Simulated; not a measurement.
# LiF (Fm-3m):H_F (0), local modes and isotope shifts

Aim: the vibrational modes that H_F brings to LiF (Fm-3m) at charge 0. Model: a cell of 64 host atoms with 1 F taken out and 1 H put in, relaxed beforehand.

Calculated with an electronic-structure code; plane-wave PAW DFT, LDA; finite-displacement force constants among the atoms nearest to a defect, the others at rest.

### 1. Starting point

The cell holds 64 atoms: 32 Li, 31 F and 1 H. Its edges and angles: a = 7.818 Å, b = 7.818 Å, c = 7.818 Å, α = 90.0°, β = 90.0°, γ = 90.0°. It derives from LiF (space group Fm-3m). Nearest the centre at fractional (0.250, 0.500, 0.500): H31 at 0.01 Å, Li28 at 1.96 Å, Li25 at 1.96 Å, Li27 at 1.96 Å, Li19 at 1.96 Å, Li57 at 1.97 Å, Li12 at 1.97 Å, F30 at 2.76 Å.

The cell's shortest repeat is 7.8 Å.

### 2. Vibrational modes, charge 0

Displacing only the atoms next to the defect is far cheaper than the whole cell and serves for modes that stay there; each atom costs up to six self-consistent solves.

The 17 atoms nearest to the defect's starting centre are displaced in turn, the others stay at rest.

The choice cuts a shell of neighbours at 2.77 Å, so modes on the outermost atoms depend on the cut, which can also split degenerate modes.

phon.q0.n17/input.yaml

```yaml
crystal:
  lattice:
    - [7.81776848, 0.0, 0.0]
    - [0.0, 7.81776848, 0.0]
    - [0.0, 0.0, 7.81776848]
  atoms:
    - { symbol: Li, position: [0.00040152771, -0.00082746813, -0.0002836034] }
    - { symbol: Li, position: [0.00082770269, 0.24947371569, 0.25003089085] }
    - { symbol: Li, position: [0.25051815066, -0.00083416248, 0.24959535766] }
    - { symbol: Li, position: [0.25043743097, 0.24919671557, -0.00015728711] }
    - { symbol: F, position: [0.00056693059, -0.00070535708, 0.24991285112] }
    - { symbol: F, position: [0.00061802252, 0.24946238969, -7.575328e-05] }
    - { symbol: F, position: [0.25053715846, -0.00062165752, -8.612696e-05] }
    - { symbol: F, position: [0.25058438298, 0.24923501361, 0.24988671222] }
    - { symbol: Li, position: [0.00053913862, -0.00060165121, 0.50003294811] }
    - { symbol: Li, position: [0.00051098187, 0.24945408604, 0.74965570389] }
    - { symbol: Li, position: [0.25056199295, -0.00052872787, 0.75009546502] }
    - { symbol: Li, position: [0.2505250329, 0.24816530904, 0.49977783507] }
    - { symbol: F, position: [0.00057682521, -0.00061228403, 0.74987129212] }
    - { symbol: F, position: [0.00055309017, 0.24922781992, 0.49994431087] }
    - { symbol: F, position: [0.25057518563, -0.00075709129, 0.49991086287] }
    - { symbol: F, position: [0.25052739025, 0.24932634339, 0.74988959173] }
    - { symbol: Li, position: [0.00048538199, 0.49921492985, -4.736922e-05] }
    - { symbol: Li, position: [0.00076864053, 0.74897224423, 0.25014106844] }
    - { symbol: Li, position: [0.25069932313, 0.4993462993, 0.24872623873] }
    - { symbol: Li, position: [0.25043065309, 0.74934352792, -0.00033573878] }
    - { symbol: F, position: [0.00051548032, 0.49926741701, 0.24981565975] }
    - { symbol: F, position: [0.0006596856, 0.74921826355, -0.00018633608] }
    - { symbol: F, position: [0.25060746082, 0.4993439785, -5.745253e-05] }
    - { symbol: F, position: [0.25061359532, 0.74936758536, 0.24976292751] }
    - { symbol: Li, position: [-0.00042080928, 0.49913789663, 0.49981702675] }
    - { symbol: Li, position: [0.00073247259, 0.74909550577, 0.74945228933] }
    - { symbol: Li, position: [0.25054319852, 0.49924775286, 0.75101160498] }
    - { symbol: Li, position: [0.2506052634, 0.75029454911, 0.49994451739] }
    - { symbol: F, position: [0.00059667194, 0.49928513087, 0.74998222937] }
    - { symbol: F, position: [0.00055687546, 0.74940525381, 0.4999527706] }
    - { symbol: H, position: [0.25061316304, 0.49930549699, 0.49986975479] }
    - { symbol: F, position: [0.25066680803, 0.74937989156, 0.74998952546] }
    - { symbol: Li, position: [0.50067251357, -0.00073298967, -7.717945e-05] }
    - { symbol: Li, position: [0.50028144777, 0.24938510042, 0.2499756368] }
    - { symbol: Li, position: [0.75057664708, -0.00083013691, 0.25005117115] }
    - { symbol: Li, position: [0.75045967594, 0.2492809852, 3.117668e-05] }
    - { symbol: F, position: [0.50041977868, -0.00065814905, 0.25009950576] }
    - { symbol: F, position: [0.50043116955, 0.24944130887, 5.257041e-05] }
    - { symbol: F, position: [0.75044701598, -0.00062752536, -9.64512e-05] }
    - { symbol: F, position: [0.75051417666, 0.24933592615, 0.25005702547] }
    - { symbol: Li, position: [0.50030041716, -0.00062198325, 0.49992499155] }
    - { symbol: Li, position: [0.50025043619, 0.24968104017, 0.7497063517] }
    - { symbol: Li, position: [0.75037401895, -0.00063431634, 0.74972068623] }
    - { symbol: Li, position: [0.75029807661, 0.24917253282, 0.49969961081] }
    - { symbol: F, position: [0.50050717817, -0.00056259943, 0.74982538292] }
    - { symbol: F, position: [0.50053889305, 0.24923904781, 0.49989366675] }
    - { symbol: F, position: [0.75050645878, -0.00067841156, 0.49999804763] }
    - { symbol: F, position: [0.75060276604, 0.24938307657, 0.74982414523] }
    - { symbol: Li, position: [0.50064661799, 0.4994595882, 5.195436e-05] }
    - { symbol: Li, position: [0.5003651101, 0.74926783155, 0.24994531823] }
    - { symbol: Li, position: [0.75055543711, 0.4993599334, 0.24996013295] }
    - { symbol: Li, position: [0.75073621624, 0.74926659962, -0.00019477369] }
    - { symbol: F, position: [0.50055953112, 0.49932975313, 0.24993771039] }
    - { symbol: F, position: [0.50054214503, 0.74929205133, -5.155833e-05] }
    - { symbol: F, position: [0.75049370204, 0.49930841498, -7.301302e-05] }
    - { symbol: F, position: [0.75053058277, 0.74922490273, 0.2499650458] }
    - { symbol: Li, position: [0.50160390995, 0.49926455627, 0.49983017233] }
    - { symbol: Li, position: [0.50030318302, 0.74921000858, 0.74975583749] }
    - { symbol: Li, position: [0.75054975401, 0.49923583542, 0.74987626121] }
    - { symbol: Li, position: [0.75042319836, 0.74947485877, 0.49984595943] }
    - { symbol: F, position: [0.5006049802, 0.49927398569, 0.74998524715] }
    - { symbol: F, position: [0.50065709074, 0.74940018146, 0.49998155777] }
    - { symbol: F, position: [0.75059040335, 0.49933686849, 0.49996825544] }
    - { symbol: F, position: [0.7505868204, 0.74933975295, 0.74987461251] }
  host:
    repeats: [2, 2, 2]
    atoms:
      - { symbol: Li, position: [0.0, 0.0, 0.0] }
      - { symbol: Li, position: [0.0, 0.5, 0.5] }
      # ... 6 more atoms of the perfect host
basis:
  ecutwfc: 420
  xc_grid: 2
hamiltonian:
  xc: lda
kpoints:
  mp_grid: { grid: [1, 1, 1] }
scf:
  occupations: { method: fermi_dirac, width: 0.01 }
  max_iter: 80
output: {}
checkpoint:
  read: "../q0.relax_smeared.run"
  write: "../phon.q0.n17.run"
  compress: false
  write_wavefunctions: false
  write_every: 100000
phonons:
  supercell: [1, 1, 1]
  displaced_sites: [11, 13, 15, 18, 20, 23, 24, 26, 27, 28, 29, 30, 31, 52, 56, 60, 61]
```

The run is started by

```
> dft run input.yaml --threads 4 --pin off --max-ram 7536MiB --backend cpu --events-out ev --progress --plain --runs-dir out
```

Numbers of over 12 decimals in the logs are rounded to 6 here.

Output:

```text
[... repeated set-up lines and file paths are left out, and long positions are rounded to six places ...]
Engine: dft, x86_64-unknown-linux-gnu
Pseudopotentials: kind: paw
Pseudopotential: Li, paw, valence charge 3, recommended cutoff 420 eV (normal), Li.paw
Pseudopotential: F, paw, valence charge 7, recommended cutoff 420 eV (normal), F.paw
Pseudopotential: H, paw, valence charge 1, recommended cutoff 420 eV (normal), H.paw
Functional definition: SPW92
  exchange = slater_x
  correlation = pw_c
Crystal: 64 atoms, lattice volume = 477.802 Å³
Basis set: ecut = 420 eV, 9315 PW (Γ), exchange–correlation on 108×108×108 points (8 copies of the dense FFT grid, shifted against one another)
Bands: 221, of which v1, the nominal top of the filled ones, is band 157 counted from 1 (156 counted from 0)
Symmetry: 1 space group operations
k-points: 1
Non-local potential: Li, projectors of the file, l = 0: 3, l = 1: 2, l = 2: 1
Non-local potential: F, projectors of the file, l = 0: 2, l = 1: 2, l = 2: 1
Non-local potential: H, projectors of the file, l = 0: 2, l = 1: 1
PAW form: soft (Blöchl's): semilocal exchange-correlation on the pseudo side does not see the compensation charge
PAW frozen core: F, regenerated for the run's functional, and the local potential with it (the file was generated under x = pbe(κ = 0.804, μ = 0.219515), c = pbe(β = 0.066725))
PAW one-centre angular grid: Li, 110 points (default); XC on 64 Gauss nodes
PAW one-centre angular grid: F, 110 points (default); XC on 64 Gauss nodes
PAW one-centre angular grid: H, 110 points (default); XC on 64 Gauss nodes
Initial density: read from a saved state, or passed on in memory by an earlier SCF of this step, an earlier step, the calling program or the single point that the run made first
Initial wavefunctions: those read from a saved state, or passed on in memory by an earlier step or the calling program
Functional: x = slater, c = lda
iter 1 solved again at ethr=1.10e-11 eV; its pass at ethr=3.10e-3 eV (dr2=3.46e-8 eV) is discarded
SCF iter   1: F=—  HF=-31177.388163 eV  |F-HF|=—  |Δ(HF+E_count)|=         —  Δρ=2.39e-6  dr2=3.46e-8  ethr=1.10e-11  ⟨swp⟩=1.0  Hψ=617  notcnv=0
preconditioner: auto → Resta (q_TF=auto, 2.544 Å⁻¹)  ε∞=2.7  [insulator: Δε(μ)=7.505 eV  Ē_g=20.408 eV  σ=0.010 eV  W_gap=1.00  n_scr=146 (ndim 8)  ℏωp=26.9 eV  f_vac=0.000  D(μ)=0.00/eV (n_scr^D=0)  ε∞_Penn≈2.7]
SCF iter   2: F=—  HF=-31177.388163 eV  |F-HF|=—  |Δ(HF+E_count)|=   2.74e-9  Δρ=1.51e-6  dr2=1.50e-8  ethr=1.10e-11  ⟨swp⟩=1.0  Hψ=221  notcnv=0
SCF iter   3: F=—  HF=-31177.388163 eV  |F-HF|=—  |Δ(HF+E_count)|=   3.02e-9  Δρ=2.51e-7  dr2=1.75e-10  ethr=4.78e-12  ⟨swp⟩=3.0  Hψ=378  notcnv=0
SCF iter   4: F=-31177.388163 eV  HF=-31177.388163 eV  |F-HF|=1.09e-11  |Δ(HF+E_count)|=  2.55e-11  Δρ=9.25e-8  dr2=2.55e-11  ethr=1.00e-12  ⟨swp⟩=3.0  Hψ=507  notcnv=0
SCF 1 converged in 4 iterations: F = -31177.388163 eV  dr2 = 2.55e-11
[...]
SCF 2 converged in 7 iterations: F = -31177.388137 eV  dr2 = 1.06e-12
[...]
SCF 3 converged in 4 iterations: F = -31177.388151 eV  dr2 = 9.39e-13
[...]
SCF 4 converged in 7 iterations: F = -31177.388148 eV  dr2 = 9.87e-13
[...]
SCF 5 converged in 4 iterations: F = -31177.388139 eV  dr2 = 9.37e-13
[...]
SCF 6 converged in 7 iterations: F = -31177.388143 eV  dr2 = 1.42e-12
[...]
SCF 7 converged in 4 iterations: F = -31177.388145 eV  dr2 = 8.83e-13
[...]
SCF 8 converged in 7 iterations: F = -31177.388129 eV  dr2 = 1.05e-12
[...]
SCF 9 converged in 4 iterations: F = -31177.388159 eV  dr2 = 9.79e-13
[...]
SCF 10 converged in 7 iterations: F = -31177.388138 eV  dr2 = 9.52e-13
[...]
SCF 11 converged in 4 iterations: F = -31177.388150 eV  dr2 = 8.22e-13
[...]
SCF 12 converged in 7 iterations: F = -31177.388133 eV  dr2 = 1.04e-12
[...]
SCF 13 converged in 4 iterations: F = -31177.388154 eV  dr2 = 9.38e-13
[...]
SCF 14 converged in 7 iterations: F = -31177.388133 eV  dr2 = 1.09e-12
[...]
SCF 99 converged in 4 iterations: F = -31177.388159 eV  dr2 = 9.90e-13
[...]
SCF 100 converged in 8 iterations: F = -31177.388157 eV  dr2 = 3.01e-13
[...]
SCF 101 converged in 4 iterations: F = -31177.388142 eV  dr2 = 8.83e-13
[...]
SCF 102 converged in 8 iterations: F = -31177.388158 eV  dr2 = 3.01e-13
[...]
SCF 103 converged in 4 iterations: F = -31177.388141 eV  dr2 = 8.27e-13
SCF converged after 4 iterations
Free energy (F): -31177.388163 eV
Harris-Foulkes:  -31177.388163 eV  (|F-HF|=1.09e-11)
Internal energy: -31177.388163 eV  (E = F + TS)
E sigma→0 (E₀):  -31177.388163 eV
Fermi energy:    7.301919 eV
--- Per-component energies (eV) ---
  E_band       = -3585.465156
  E_kinetic    = 7161.828993
  E_local      = -19526.678150  (includes V_loc(G=0)·N_el)
  E_nonlocal   = 1303.831098
  E_hartree    = 6787.923998
  E_xc         = -2809.161796
  E_vxc        = -3640.646451  (∫ρ·V_xc dr)
  E_paw        = -6417.964632  (= ΣΔE_a)
  E_vpaw       = -2459.711812  (= ΣTr[D̂ρ^β])
  E_aug_tail   = 0.063138  (compensation charges beyond the density's cutoff)
  E_ewald      = -17680.741616
  E_core_change = 3.510803  (= ΣΔE_core)
  E_smearing   = -0.000000  (= −TS)
  E_closure    = 0.000000  (closes the sum)
  Σ components = -31177.388163   (vs F -31177.388163, Δ=0.00e0)
--- Forces (eV/Å), atoms counted from 1 ---
  atom   1  Li     0.00066369     0.00431371     0.00480779
  atom   2  Li    -0.00219499    -0.00188369     0.00118334
  [... 9 atoms left out ...]
  atom  12  Li     0.00036039    -0.00033005     0.00236446
  [... 6 atoms left out ...]
  atom  19  Li    -0.00200989    -0.00085871     0.00024505
  [... 5 atoms left out ...]
  atom  25  Li    -0.00355480     0.00301722     0.00357819
  [... 1 atom left out ...]
  atom  27  Li     0.00045905     0.00045234     0.00097128
  atom  28  Li     0.00045834     0.00411948    -0.00170592
  atom  29  F     -0.00613218     0.00166324     0.00056987
  atom  30  F     -0.00438730     0.00010392    -0.00355019
  atom  31  H     -0.00157127     0.00057343    -0.00007222
  atom  32  F     -0.00407152     0.00412829     0.00151691
  [... 24 atoms left out ...]
  atom  57  Li     0.00170181     0.00251260     0.00247904
  [... 7 atoms left out ...]
  max |Σ_I F_I| component: 1.25e-6 eV/Å
--- Band table (eV) ---
  k-point 0: bands = ["-38.3252", "-38.2661", "-38.2650", "-38.2629", [... 213 left out ...] "19.1186", "19.1191", "19.3668", "19.5419"]
--- Phonons: 102 displaced members + reference (amplitude 0.0025 Å, Σ member SCF iterations 573) ---
  symmetry images taken by strict's conditions (phonons.symmetry_images: auto; settled by no image being taken that strict refuses)
  force constants formed among 17 of 64 sites (Li 11, F 13, F 15, Li 18, F 20, F 23, Li 24, Li 26, Li 27, F 28, F 29, H 30, F 31, F 52, Li 56, F 60, F 61); the other 47 at rest. The modes move the named sites alone.
  the frequencies, the zero-point energy and the sums are of the block with the acoustic sum rule laid on its rows. Row sums over every site: 2.3e-4 eV/Å² at the most
  transpose residual: 4.1e-5 eV/Å²
  largest component of a force at the reference: 6.4e-3 eV/Å on a named site, 6.0e-3 eV/Å on a site at rest
  frequencies among the named sites at Γ of the cell (cm⁻¹): 228.96 229.40 235.72 236.42 247.70 249.66 261.91 263.13 263.65 263.83 265.88 270.06 270.13 275.44 275.80 284.08 287.28 293.47 293.75 300.51 309.41 311.63 312.95 320.02 320.09 323.17 328.03 328.60 [...]
  unstable modes among the named sites: 0
  frequencies as built, with no sum rule (cm⁻¹): 228.96 229.39 235.72 236.41 247.70 249.65 261.91 263.12 263.64 263.82 265.88 270.06 270.13 275.44 275.80 284.07 287.27 293.47 293.75 300.51 309.40 311.63 312.94 320.02 320.08 323.16 328.02 328.60 332.07 342.69 [...]
  zero-point energy: 1.180849 eV/cell   skipped modes (ω ≤ 0): 0
  not written: the harmonic force-constant file, the file of eigenvectors (these modes' are written with the force constants), the density of states and the dispersion, which are of every site
```

Wall time 84 s (4 threads of Intel Xeon 6975P-C (Granite Rapids), shared host); peak memory 0.66 GiB.

Frequencies (cm⁻¹): 229, 229, 236, 236, 248, 250, 262, 263, 264, 264, 266, 270, 270, 275, 276, 284, 287, 293, 294, 301, 309, 312, 313, 320, 320, 323, 328, 329, 332, 343, 355, 355, 357, 362, 363, 364, 399, 401, 401, 410, 415, 443, 444, 446, 471, 472, 473, 539, 1017, 1018, 1019.

The highest modes, neighbours within 0.3 cm⁻¹ together, with the atoms that hold the largest share of the mass-weighted motion:

| mode (cm⁻¹) | modes | mostly on | share |
| --- | --- | --- | --- |
| 1019 | 1 | H31 | 0.98 |
| 1018 | 1 | H31 | 0.98 |
| 1017 | 1 | H31 | 0.98 |
| 539 | 1 | 6 Li atoms | 0.90 |
| 473 | 1 | 6 Li atoms | 0.94 |
| 472 | 1 | 6 Li atoms | 0.95 |
| 471 | 1 | 6 Li atoms | 0.96 |
| 446 | 1 | 6 Li atoms | 0.92 |
| 444 | 1 | 6 Li atoms | 0.94 |
| 443 | 1 | 6 Li atoms | 0.94 |
| 415 | 1 | 4 Li atoms | 0.72 |
| 410 | 1 | 6 Li atoms | 0.75 |

Displacements in the mode at 1019 cm⁻¹, the longest set to 1:

| atom | x | y | z |
| --- | --- | --- | --- |
| H31 | 0.87 | 0.44 | -0.24 |

The same force constants with one atom's mass changed (harmonic; one of equivalent atoms and modes; a selection: the three modes with most weight on each atom were tried, and rows pass where the shift fits the atom's share). 0.113 u is the muon, whose zero-point motion makes the harmonic value poor.

| atom | mass (u) | new mass (u) | mode (cm⁻¹) | with the new mass (cm⁻¹) | old over new |
| --- | --- | --- | --- | --- | --- |
| H31 | 1.008 | 0.113 | 1019 | 3014 | 0.338 |
| H31 | 1.008 | 0.113 | 1018 | 3012 | 0.338 |
| H31 | 1.008 | 0.113 | 1017 | 3010 | 0.338 |
| H31 | 1.008 | 2.014 | 1019 | 729 | 1.397 |
| H31 | 1.008 | 2.014 | 1018 | 728 | 1.398 |
| H31 | 1.008 | 2.014 | 1017 | 727 | 1.399 |
| H31 | 1.008 | 3.016 | 1019 | 606 | 1.683 |
| H31 | 1.008 | 3.016 | 1018 | 604 | 1.684 |
| Li28 | 6.940 | 6.015 | 472 | 484 | 0.974 |
| Li25 | 6.940 | 6.015 | 400 | 406 | 0.984 |
| Li25 | 6.940 | 6.015 | 363 | 371 | 0.979 |
| Li28 | 6.940 | 6.015 | 362 | 369 | 0.981 |
| Li25 | 6.940 | 6.015 | 357 | 361 | 0.989 |

### 3. Fewer atoms displaced

How many atoms must move for the mode to settle, and what does each cost?

The input phon.q0.n1/input.yaml has the atoms of phon.q0.n17/input.yaml; these sections differ:

```yaml
checkpoint:
  read: "../q0.relax_smeared.run"
  write: "../phon.q0.n1.run"
  compress: false
  write_wavefunctions: false
  write_every: 100000
phonons:
  supercell: [1, 1, 1]
  displaced_sites: [30]
```

Output:

```text
[...]
Crystal: 64 atoms, lattice volume = 477.802 Å³
Basis set: ecut = 420 eV, 9315 PW (Γ), exchange–correlation on 108×108×108 points (8 copies of the dense FFT grid, shifted against one another)
Bands: 221, of which v1, the nominal top of the filled ones, is band 157 counted from 1 (156 counted from 0)
Symmetry: 1 space group operations
k-points: 1
[...]
--- Band table (eV) ---
[...]
force constants formed among 1 of 64 sites (H 30); the other 63 at rest. The modes move the named sites alone.
[...]
transpose residual: 4.6e-7 eV/Å²
[...]
frequencies among the named sites at Γ of the cell (cm⁻¹): 1008.59 1009.31 1009.90
  unstable modes among the named sites: 0
  frequencies as built, with no sum rule (cm⁻¹): 1008.58 1009.30 1009.89
  zero-point energy: 0.187700 eV/cell   skipped modes (ω ≤ 0): 0
[...]
[key lines of the parts left out:]
SCF converged after 4 iterations
Free energy (F): -31177.388163 eV
Fermi energy:    7.301919 eV
```

The job ended after 6.3 s (4 threads; peak memory 0.64 GiB; 21 s of CPU time).

The three highest modes against the number of displaced atoms:

| atoms | modes (cm⁻¹) | time |
| --- | --- | --- |
| 1 | 1010, 1009, 1009 | 6.3 s |
| 2 | 1011, 1010, 1010 | 13 s |
| 3 | 1011, 1011, 1011 | 16 s |
| 5 | 1014, 1013, 1012 | 27 s |
| 9 | 1016, 1015, 1014 | 47 s |
| 17 | 1019, 1018, 1017 | 84 s |

### 4. Outcome

| Item | Value |
| --- | --- |
| atoms displaced | 17 |
| highest modes | 1019, 1018, 1017, 539 cm⁻¹ |
| highest mode lies on | H31, share 0.98 |

In words: The highest mode among the displaced atoms lies at 1019 cm⁻¹, with a share of 0.98 on H31. More than 3 % above the host's highest zone-centre mode (668 cm⁻¹, from a linear-response run of the host's unit cell, which may be at another functional or a lower cutoff, so it is good to some per cent) lie 1019 cm⁻¹ (H31), 1018 cm⁻¹ (H31), 1017 cm⁻¹ (H31). A mode above the host's spectrum can't spread into the crystal, and holding atoms can only lower the highest mode, so that one is local unless the host has higher modes off the zone centre. In the relaxed cell the nearest neighbours of H31 are Li28 at 1.96 Å, Li57 at 1.96 Å and Li25 at 1.96 Å. Whether the electrons beyond those of H⁺ bind to the hydrogen or fill the cell's lowest conduction state wasn't tested here; in the second case these are the modes of H⁺ beside free electrons. Deuterium moves the 1019 cm⁻¹ mode to 729 cm⁻¹, a ratio of 1.397 against √2 = 1.414 for a hydrogen on a fixed wall. The highest mode is within 1 % of its last value from 1 atom on, at 6.3 s against 84 s. Limits: harmonic modes at zero temperature, the far atoms held, one cell of 64 atoms sampled at the zone centre, and LDA's own bond lengths, which move frequencies by a few per cent.

[Logs are printed without paths, hosts, clocks, repeated set-up lines and the standing remarks that a program may print on its own settings, such as how far it seeks lower states.]

[Hosts, paths, dates, database ids (printed as entryN), source tags and the programs' standing remarks are cut or masked in the printed files.]

[For some hosts the program warned that the k-mesh of the response run may be too coarse for force constants and the static dielectric constant; such warnings are not shown here.]
